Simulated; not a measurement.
# What GeCl2 (model cell, started as fluorite) distorts into

Which phase does GeCl2 (model cell, started as fluorite) fall into along its unstable mode, and how much energy does it gain?

Program: an electronic-structure code. Level of theory: DFT PBEsol, scalar-relativistic, plane waves, PAW. Results are calculated unless marked as measured.

The structure was built from a prototype and need not be the compound's stable phase.

### Step 1. Set-up

The structure is cubic, space group Fm-3m (No. 225). The conventional cell has a = 6.490 Å, b = 6.490 Å, c = 6.490 Å, α = 90.00°, β = 90.00°, γ = 90.00°. Nearest to Ge lie 8 Cl at 2.81 Å. Nearest to Cl lie 4 Ge at 2.81 Å. Farther neighbours and most contacts between anions are not listed.

### Step 2. Phonons on a q mesh

The cell comes from relaxations at this level that are not shown. Stability and thermal properties need the whole zone. Linear response on a 4×4×4 q mesh gives force constants as far as a supercell of that size would, and the tensors from the zone-centre run are typed in so that the long-range dipole term is interpolated apart.

File input.yaml:

```yaml
crystal:
  lattice:
    - [0.0, 3.2449479433, 3.2449479433]
    - [3.2449479433, 0.0, 3.2449479433]
    - [3.2449479433, 3.2449479433, 0.0]
  atoms:
    - { symbol: Ge, position: [0.0, 0.0, 0.0] }
    - { symbol: Cl, position: [0.25, 0.25, 0.25] }
    - { symbol: Cl, position: [0.75, 0.75, 0.75] }
kpoints:
  mp_grid: { grid: [8, 8, 8] }
hamiltonian:
  xc: pbesol
scf:
  occupations: { method: fixed }
output:
  eigenvalues: true
phonons:
  method: dfpt
  qmesh: [4, 4, 4]
  temperatures: { t_max: 1000, t_step: 50 }
  qpath:
    path:
      - [[0.0, 0.0, 0.0], [0.5, 0.0, 0.5], [0.625, 0.25, 0.625]]
      - [[0.375, 0.375, 0.75], [0.0, 0.0, 0.0], [0.5, 0.5, 0.5], [0.5, 0.25, 0.75], [0.5, 0.0, 0.5]]
    npoints: 10
  non_analytic_term:
    high_frequency_dielectric_tensor: [[6.1697, 0.0, 0.0], [0.0, 6.1697, 0.0], [0.0, 0.0, 6.1697]]
    born_effective_charges:
      - { species: Ge, tensor: [[4.0617, 0.0, 0.0], [0.0, 4.0617, 0.0], [0.0, 0.0, 4.0617]] }
      - { species: Cl, tensor: [[-2.0309, 0.0, 0.0], [0.0, -2.0309, 0.0], [0.0, 0.0, -2.0309]] }
      - { species: Cl, tensor: [[-2.0309, 0.0, 0.0], [0.0, -2.0309, 0.0], [0.0, 0.0, -2.0309]] }
    source: "zone-centre run at this cell"
```

On the command line:

```bash
$ dft run input.yaml --threads 4 --pin off --max-ram 7168MiB --backend cpu --events-out ev --progress --plain --runs-dir out
```

Numbers of over 12 decimals in the logs are rounded to 6 here.

What it wrote:

```text
Warning: phonons: the dynamical matrix that this run interpolates holds no multipole term above the dipole-dipole one, and a site of this crystal is no centre of inversion, so its interpolated transverse optical and acoustic branches and sound speeds can stay off near Gamma, and the density of states and the thermodynamics with them. What a run solves at a wave vector of phonons.qpoints, Gamma apart, where the deck admits one, is free of this, and under fd what a larger phonons.supercell samples
Engine: dft, aarch64-unknown-linux-gnu
Pseudopotentials: kind: paw
Pseudopotential: Ge, paw, valence charge 14, recommended cutoff 420 eV (normal), Ge.paw
Pseudopotential: Cl, paw, valence charge 7, recommended cutoff 420 eV (normal), Cl.paw
Functional definition: PBEsol
  exchange = pbesol_x
  correlation = pbesol_c
Crystal: 3 atoms, lattice volume = 68.337 Å³
Basis set: ecut = 420 eV, 1363 PW (Γ), exchange–correlation on 64×64×64 points (8 copies of the dense FFT grid, shifted against one another)
Bands: 18, of which v1, the nominal top of the filled ones, is band 14 counted from 1 (13 counted from 0)
Symmetry: 48 space group operations
k-points: 29 of 512
Non-local potential: Ge, projectors of the file, l = 0: 2, l = 1: 2, l = 2: 3, l = 3: 1
Non-local potential: Cl, projectors of the file, l = 0: 2, l = 1: 2, l = 2: 2
PAW form: soft (Blöchl's): semilocal exchange-correlation on the pseudo side does not see the compensation charge
PAW frozen core: Ge, regenerated for the run's functional, and the local potential with it (the file was generated under x = pbe(κ = 0.804, μ = 0.219515), c = pbe(β = 0.066725))
PAW frozen core: Cl, regenerated for the run's functional, and the local potential with it (the file was generated under x = pbe(κ = 0.804, μ = 0.219515), c = pbe(β = 0.066725))
PAW one-centre angular grid: Ge, 590 points (default); XC on 64 Gauss nodes
PAW one-centre angular grid: Cl, 110 points (default); XC on 64 Gauss nodes
Initial density: superposition of atomic densities (neutral atoms: chi_scale 0, normalization atom), corrected by the library's trained network
Initial wavefunctions: pseudopotential atomic-orbital guess
Functional: x = pbesol(κ = 0.804, μ = 0.123457), c = pbesol(β = 0.046)
SCF iter   1: F=—  HF=-6377.050437 eV  |F-HF|=—  |Δ(HF+E_count)|=         —  Δρ=4.15e-3  dr2=1.77e-2  ethr=1.77e-3  ⟨swp⟩=4.2  Hψ=2157  notcnv=0  defer=30
preconditioner: auto → none  [insulator: Δε(μ)=2.343 eV  Ē_g=17.037 eV  n_scr=14 (ndim 8)  ℏωp=23.8 eV  f_vac=0.084  ε∞_Penn≈2.9]
SCF iter   2: F=—  HF=-6377.044680 eV  |F-HF|=—  |Δ(HF+E_count)|=   5.76e-3  Δρ=1.39e-3  dr2=1.40e-3  ethr=6.32e-5  ⟨swp⟩=2.2  Hψ=1064  notcnv=0  defer=51
SCF iter   3: F=—  HF=-6377.044473 eV  |F-HF|=—  |Δ(HF+E_count)|=   2.06e-4  Δρ=6.43e-4  dr2=1.56e-4  ethr=4.99e-6  ⟨swp⟩=3.0  Hψ=992  notcnv=0  defer=52
SCF iter   4: F=—  HF=-6377.044615 eV  |F-HF|=—  |Δ(HF+E_count)|=   1.41e-4  Δρ=1.67e-4  dr2=1.13e-5  ethr=5.57e-7  ⟨swp⟩=2.2  Hψ=777  notcnv=0  defer=36
SCF iter   5: F=—  HF=-6377.044627 eV  |F-HF|=—  |Δ(HF+E_count)|=   1.19e-5  Δρ=1.99e-5  dr2=1.35e-7  ethr=4.03e-8  ⟨swp⟩=2.0  Hψ=911  notcnv=0  defer=22
SCF iter   6: F=—  HF=-6377.044625 eV  |F-HF|=—  |Δ(HF+E_count)|=   1.39e-6  Δρ=3.33e-6  dr2=5.13e-9  ethr=4.83e-10  ⟨swp⟩=2.1  Hψ=774  notcnv=0
SCF iter   7: F=—  HF=-6377.044625 eV  |F-HF|=—  |Δ(HF+E_count)|=   4.81e-8  Δρ=2.65e-7  dr2=6.11e-11  ethr=1.83e-11  ⟨swp⟩=2.1  Hψ=931  notcnv=0
SCF iter   8: F=-6377.044625 eV  HF=-6377.044625 eV  |F-HF|=3.64e-12  |Δ(HF+E_count)|=  6.67e-10  Δρ=2.87e-8  dr2=6.65e-13  ethr=1.00e-12  ⟨swp⟩=9.2  Hψ=3124  notcnv=0
SCF 1 converged in 8 iterations: F = -6377.044625 eV  dr2 = 6.65e-13
  Residual-converged pass: ⟨swp⟩=1.1  Hψ=641  notcnv=0  max |occ|·‖R‖ = 6.9e-9 eV (tolerance 1.0e-8 eV)  dr2=6.65e-13  dr2_onsite=9.24e-14  max |Δocc| = 0.0e0
  greatest PAW one-centre occupation: 0.998 electrons in one spin orbital (limit 2), on the Ge atom at site 0 (counted from 0), in its partial waves of l = 2
NSCF: frozen V_eff on 29 k-points
NSCF: frozen V_eff on 59 k-points
DFPT response loops at q = (0, 0, 0) (fractional): preconditioner auto → none (the input reference at scf.mixing.eps_inf says where Resta's filter doesn't serve); β = 0.50; Broyden in place of MSR1
NSCF: frozen V_eff on 576 k-points
DFPT response loops at q = (0, 0, 0.25) (fractional): preconditioner auto → Resta (q_TF=auto, 2.351 Å⁻¹)  ε∞=5.0 (no band partly filled); β = 1.00, the filter's whole step (`scf.mixing.beta` (0.50) is not read by the response loops at its default; to damp them type it under 1.00, their step now; it binds the ground state too); Broyden in place of MSR1
NSCF: frozen V_eff on 300 k-points
DFPT response loops at q = (0, 0, -0.5) (fractional): mixed as the last ones told, above
NSCF: frozen V_eff on 328 k-points
DFPT response loops at q = (0, 0.25, 0.25) (fractional): preconditioner auto → none (the input reference at scf.mixing.eps_inf says where Resta's filter doesn't serve); β = 0.50; Broyden in place of MSR1
NSCF: frozen V_eff on 1024 k-points
DFPT response loops at q = (0, 0.25, -0.5) (fractional): preconditioner auto → Resta (q_TF=auto, 2.351 Å⁻¹)  ε∞=5.0 (no band partly filled); β = 1.00, the filter's whole step (`scf.mixing.beta` (0.50) is not read by the response loops at its default; to damp them type it under 1.00, their step now; it binds the ground state too); Broyden in place of MSR1
NSCF: frozen V_eff on 576 k-points
DFPT response loops at q = (0, 0.25, -0.25) (fractional): mixed as the last ones told, above
NSCF: frozen V_eff on 190 k-points
DFPT response loops at q = (0, -0.5, -0.5) (fractional): mixed as the last ones told, above
NSCF: frozen V_eff on 328 k-points
DFPT response loops at q = (0.25, -0.5, -0.25) (fractional): mixed as the last ones told, above
SCF converged after 8 iterations
Free energy (F): -6377.044625 eV
Harris-Foulkes:  -6377.044625 eV  (|F-HF|=3.64e-12)
Internal energy: -6377.044625 eV  (E = F + TS)
E sigma→0 (E₀):  -6377.044625 eV
Fermi energy:    4.340526 eV
--- Per-component energies (eV) ---
  E_band       = -213.437679
  E_kinetic    = 428.962926
  E_local      = -3035.208397  (includes V_loc(G=0)·N_el)
  E_nonlocal   = 470.652644
  E_hartree    = 1259.978126
  E_xc         = -285.711164
  E_vxc        = -305.593107  (∫ρ·V_xc dr)
  E_paw        = -3254.170509  (= ΣΔE_a)
  E_vpaw       = -292.208457  (= ΣTr[D̂ρ^β])
  E_aug_tail   = 0.000428  (compensation charges beyond the density's cutoff)
  E_ewald      = -1962.623480
  E_core_change = 1.074800  (= ΣΔE_core)
  E_smearing   = -0.000000  (= −TS)
  E_closure    = 0.000000  (closes the sum)
  Σ components = -6377.044625   (vs F -6377.044625, Δ=0.00e0)
--- Band table (eV; the first three rows and the last of 29) ---
  k-point 0: bands = [... 10 lower, 1.4563, 2.7795, 2.7795, 2.7795, 7.0216, 7.0216, 7.0216, 12.2606]
  k-point 1: bands = [... 10 lower, 1.4375, 2.6941, 2.6941, 3.2715, 7.1423, 7.2034, 7.2034, 12.5207]
  k-point 2: bands = [... 10 lower, 1.4080, 2.4796, 2.4796, 3.9132, 7.6927, 7.6927, 7.7331, 13.1713]
  k-point 28: bands = [... 10 lower, 1.5718, 3.5171, 3.8201, 3.9084, 8.7548, 8.7548, 8.8533, 12.2713]
--- Phonons (Γ-DFPT): 2 representative perturbations + reference (Σ response iterations 7) ---
  ASR residual: 3.256e-5 → 0.000e0 eV/Å²; symmetrization residual: 2.572e-6 eV/Å²
  ASR residual per site (eV/Å²): 1.89e-5 3.26e-5 3.26e-5
  Γ frequencies (cm⁻¹): -57.92 -57.92 -57.92 0.00 0.00 0.00 197.67 197.67 197.67
--- Phonons (arbitrary-q DFPT): 8 irreducible q on the 4×4×4 mesh ---
  q = [0.0000, 0.0000, 0.0000] (star 1, of the zone-centre solve; hermiticity 1.94e-6, symmetrization 5.32e-12): -57.92 -57.92 -57.92 -0.00 0.00 0.00 197.67 197.67 197.67
  q = [0.0000, 0.0000, 0.2500] (star 8, 2 solved perturbations on 288 of 512 k-point pairs; hermiticity 7.99e-7, symmetrization 5.76e-12): -62.03 -62.03 70.59 70.59 79.02 172.61 184.74 184.74 209.42
  q = [0.0000, 0.0000, -0.5000] (star 4, 2 solved perturbations on 150 of 512 k-point pairs; hermiticity 3.78e-6, symmetrization 3.74e-6): -72.19 -72.19 87.67 112.24 112.24 162.66 164.90 164.90 187.15
  q = [0.0000, 0.2500, 0.2500] (star 6, 4 solved perturbations in 528 linear systems a pass and spin channel, the states on 164 of 512 k-point pairs; hermiticity 6.01e-7, symmetrization 7.70e-13): -78.61 -78.61 28.10 28.10 123.14 143.31 185.60 185.60 228.26
  q = [0.0000, 0.2500, -0.5000] (star 24, 4 solved perturbations in 1600 linear systems a pass and spin channel, the states on 512 of 512 k-point pairs; hermiticity 7.22e-7, symmetrization 9.62e-9): -76.22 -61.80 59.74 85.81 88.00 138.94 165.74 173.72 220.80
  q = [0.0000, 0.2500, -0.2500] (star 12, 4 solved perturbations in 904 linear systems a pass and spin channel, the states on 288 of 512 k-point pairs; hermiticity 1.45e-6, symmetrization 4.57e-12): -76.36 -64.39 47.07 106.29 126.93 133.96 153.04 182.15 213.28
  q = [0.0000, -0.5000, -0.5000] (star 3, 4 solved perturbations in 308 linear systems a pass and spin channel, the states on 95 of 512 k-point pairs; hermiticity 7.66e-7, symmetrization 2.10e-8): -78.33 -78.33 -61.04 44.55 44.55 166.22 167.35 167.35 233.70
  q = [0.2500, -0.5000, -0.2500] (star 6, 4 solved perturbations in 502 linear systems a pass and spin channel, the states on 164 of 512 k-point pairs; hermiticity 2.13e-6, symmetrization 1.59e-6): -73.39 -37.36 19.91 87.68 87.68 137.01 137.01 180.51 227.68
  sum rule: each row above includes the acoustic sum rule's correction from the zone centre's row sums; it moved no ω² by more than (0.50 cm⁻¹)²
  mesh force constants: q→R imaginary residual 9.32e-18; ASR residual 3.256e-5 → 0.000e0 eV/Å²; symmetrization residual 3.109e-15 eV/Å²
  interpolated dispersion: 63 rows × 9 modes
  density of states and harmonic sums: on the 20×20×20 q-mesh, interpolated from the force constants of a 4×4×4 supercell (with the dipole–dipole term of supplied tensors)
  largest difference from the sums on the solved wave vectors: F 1.41e-2 eV, S 1.89e-5 and C_V 4.75e-6 eV/K
  zero-point energy: 0.057841 eV/cell   skipped modes (ω ≤ 0): 534, of them read as no rigid motion or as one in doubt: 531 (2.054e0 modes/cell left out, lowest -82.60 cm⁻¹)   left out of the sums: 2.28e-1 of the cell's modes: C_V's classical limit lies that fraction below 3 k_B per atom; for a crystal, a wire or a layer, F and S can be off by more, and a phonons.interpolated_qmesh denser along its periods is the remedy for the sampling
```

Wall time 2.1 min (4 threads of Arm Neoverse V2, shared host); peak memory 1.6 GiB.

Reading the cycles: dr2 is the Hartree energy of the density residual (eV), the measure of convergence; HF is the Harris–Foulkes estimate of the energy, which meets the free energy F at convergence.

Numbers from this step:

```yaml
gap_on_the_k_mesh: 2.408 eV
volume_per_atom: 22.78 Å³
sum_rule_residual_before_enforcement: 3.26e-5 eV/Å²
lowest_frequency_on_the_path: -82.60 cm⁻¹
point_group: m-3m
highest_frequency_on_the_path_or_at_a_solved_wavevector: 233.7 cm⁻¹
highest_optical_mode_at_the_zone_centre_no_lo_to_term: 197.7 cm⁻¹
lowest_optical_zone_centre_mode: -57.92 cm⁻¹
lowest_mode_on_the_q_mesh_acoustic_modes_at_gamma_apart: -78.61 cm⁻¹
```

Frequencies (cm⁻¹) solved at each irreducible wavevector; negative means imaginary. Frequencies by wavevector, by row:

| q in reciprocal lattice units | star | mode 1 | mode 2 | mode 3 | mode 4 | mode 5 | mode 6 | mode 7 | mode 8 | mode 9 |
| --- | --- | --- | --- | --- | --- | --- | --- | --- | --- | --- |
| 0 0 0 | 1 | -57.9 | -57.9 | -57.9 | 0 | 0 | 0 | 197.7 | 197.7 | 197.7 |
| 0 0 0.25 | 8 | -62 | -62 | 70.6 | 70.6 | 79 | 172.6 | 184.7 | 184.7 | 209.4 |
| 0 0 -0.5 | 4 | -72.2 | -72.2 | 87.7 | 112.2 | 112.2 | 162.7 | 164.9 | 164.9 | 187.2 |
| 0 0.25 0.25 | 6 | -78.6 | -78.6 | 28.1 | 28.1 | 123.1 | 143.3 | 185.6 | 185.6 | 228.3 |
| 0 0.25 -0.5 | 24 | -76.2 | -61.8 | 59.7 | 85.8 | 88 | 138.9 | 165.7 | 173.7 | 220.8 |
| 0 0.25 -0.25 | 12 | -76.4 | -64.4 | 47.1 | 106.3 | 126.9 | 134 | 153 | 182.2 | 213.3 |
| 0 -0.5 -0.5 | 3 | -78.3 | -78.3 | -61 | 44.5 | 44.5 | 166.2 | 167.3 | 167.3 | 233.7 |
| 0.25 -0.5 -0.25 | 6 | -73.4 | -37.4 | 19.9 | 87.7 | 87.7 | 137 | 137 | 180.5 | 227.7 |

Interpolated from a 4×4×4 q mesh, with the LO-TO term (at Γ the limit along the path; where Γ stands inside the path, tables give the limit on arrival). The phonon branches at the labelled points (cm⁻¹):

```
    point  branch 1  branch 2  branch 3  branch 4  branch 5  branch 6  branch 7  branch 8  branch 9
        Γ       -58       -58         0         0         0       198       198       198       224
  halfway       -79       -79        28        28       123       143       186       186       228
        X       -78       -78       -61        45        45       166       167       167       234
  halfway       -77       -63       -56        44        63       159       165       169       232
        U       -74       -52        39        48        97       140       157       172       228
jump to K       -74       -52        39        48        97       140       157       172       228
  halfway       -75       -56        34       101       103       154       172       190       209
        Γ       -58       -58         0         0         0       198       198       198       224
  halfway       -62       -62        71        71        79       173       185       185       209
        L       -72       -72        88       112       112       163       165       165       187
  halfway       -72       -59        67        88       111       140       151       177       215
        W       -73       -37        20        88        88       137       137       180       228
  halfway       -76       -51       -43        36        78       151       158       174       231
        X       -78       -78       -61        45        45       166       167       167       234
```

The phonon branches as a text plot (rows in cm⁻¹):

```
    227 |*******************        ******              *********
    214 |                   ********      ***        ***
    201 |***                        ******   ***   **
    188 |  ******              ******    ****   ***
    174 |   *    ****  ******** ****        ****   *************
    161 |    **   *********    *             *********        ***
    148 |      * *      ** **** *                   *****   **
    135 |       *         ******                      *******
    122 |      **          **  *
    108 |    **              ****              *********
     95 |                ** *   *             **    ** *** **
     82 |   *    *      *        *          **  ***** *  *** *
     69 |              *   *      **       **        **       *
     56 |  *               ****           **           *       *
     43 |        **********    *    *    **             *   * ***
     29 | *    **               **   *   *               *  **
     16 |  ****          *        ****  *                 **
      3 |**                          ***
    -10 |                                                    *
    -23 |
    -36 |                                                ***
    -50 |           *  ****     ******   **             *   ***
    -63 |****        ***   *****  *******  ****    *****      ***
    -76 |    *************** *****             ******************
         Γ           X  U|K            Γ         L        W     X
```

Symmetry leaves 8 wavevectors to solve. The lowest mode among them, the acoustic zeros apart, lies at q = (0, 0.25, 0.25) and is imaginary, 78.6i cm⁻¹, so the energy falls along it. Between them the interpolated path dips to 83i cm⁻¹.

### Step 3. The mode frozen in, largest atomic shift 0 Å

The mode followed lies at q = (0, 0.25, 0.25) with frequency 78.6i cm⁻¹ and is 2-fold degenerate, the softest among the wavevectors solved. At small amplitude the distorted cell has space group no. 92 by a symmetry search on the positions. The undistorted cell that holds it gives the zero of energy on the same k mesh.

System of this step: GeCl2 (model cell, started as fluorite). It takes space group Fm-3m (No. 225, cubic). The conventional cell has a = 6.490 Å, b = 6.490 Å, c = 6.490 Å, α = 90.00°, β = 90.00°, γ = 90.00°. Nearest to Ge lie 8 Cl at 2.81 Å. Nearest to Cl lie 4 Ge at 2.81 Å. Farther neighbours and most contacts between anions are not listed.

File input.yaml:

```yaml
crystal:
  lattice:
    - [0.0, -3.2449479433, -3.2449479433]
    - [0.0, 3.2449479433, -3.2449479433]
    - [12.9797917732, 0.0, 0.0]
  atoms:
    - { symbol: Ge, position: [0.5, 0.5, 0.75] }
    - { symbol: Ge, position: [0.5, 0.5, 0.25] }
    - { symbol: Ge, position: [0.0, 0.0, 0.5] }
    - { symbol: Ge, position: [0.0, 0.0, 0.0] }
    - { symbol: Cl, position: [0.0, 0.5, 0.875] }
    - { symbol: Cl, position: [0.0, 0.5, 0.375] }
    - { symbol: Cl, position: [0.5, 0.0, 0.625] }
    - { symbol: Cl, position: [0.5, 0.0, 0.125] }
    - { symbol: Cl, position: [0.0, 0.5, 0.125] }
    - { symbol: Cl, position: [0.0, 0.5, 0.625] }
    - { symbol: Cl, position: [0.5, 0.0, 0.875] }
    - { symbol: Cl, position: [0.5, 0.0, 0.375] }
kpoints:
  mp_grid: { grid: [6, 6, 2] }
hamiltonian:
  xc: pbesol
scf:
  occupations: { method: gaussian, width: 0.02 }
output:
  forces: true
  stress: true
  eigenvalues: true
```

What it wrote:

```text
[...]
Crystal: 12 atoms, lattice volume = 273.346 Å³
Basis set: ecut = 420 eV, 5363 PW (Γ), exchange–correlation on 64×64×180 points (8 copies of the dense FFT grid, shifted against one another)
Bands: 68, of which v1, the nominal top of the filled ones, is band 56 counted from 1 (55 counted from 0)
Symmetry: 64 space group operations
[...]
k-points: 20 of 72
[...]
k-point 0: bands = [... 52 lower, 3.2935, 3.6860, 3.6860, 4.0560, 6.7488, 6.7488, 7.0216, 7.0216, ... 6 higher]
  k-point 1: bands = [... 52 lower, 3.5725, 3.5725, 3.5846, 3.5846, 6.8453, 6.8453, 7.0001, 7.0001, ... 6 higher]
  k-point 2: bands = [... 52 lower, 3.4847, 3.7773, 3.7773, 4.0040, 7.0939, 7.1614, 7.2766, 7.2766, ... 6 higher]
  k-point 19: bands = [... 52 lower, 4.0020, 4.0020, 4.0020, 4.0020, 7.8212, 7.8212, 7.8212, 7.8212, ... 6 higher]
[key lines of the parts left out:]
SCF converged after 7 iterations
Free energy (F): -25508.177713 eV
Fermi energy:    5.544765 eV
P = ⅓ Tr σ = -0.0070 GPa (-0.070 kbar)
```

Wall time 3.4 s (4 threads); peak memory 0.84 GiB; 13 s of CPU time.

This step gave:

| Quantity | Value |
| --- | --- |
| pressure | -0.007016 GPa |
| energy from the undistorted cell | 0 meV/atom |

At this level the gap is 2.41 eV on the k-mesh of the self-consistent run, which can miss the band edges.

(Continued in part 2 of 3.)

[Logs are printed without paths, hosts, clocks, repeated set-up lines and the standing remarks that a program may print on its own settings, such as how far it seeks lower states.]

[Hosts, paths, dates, database ids (printed as entryN), source tags and the programs' standing remarks are cut or masked in the printed files.]
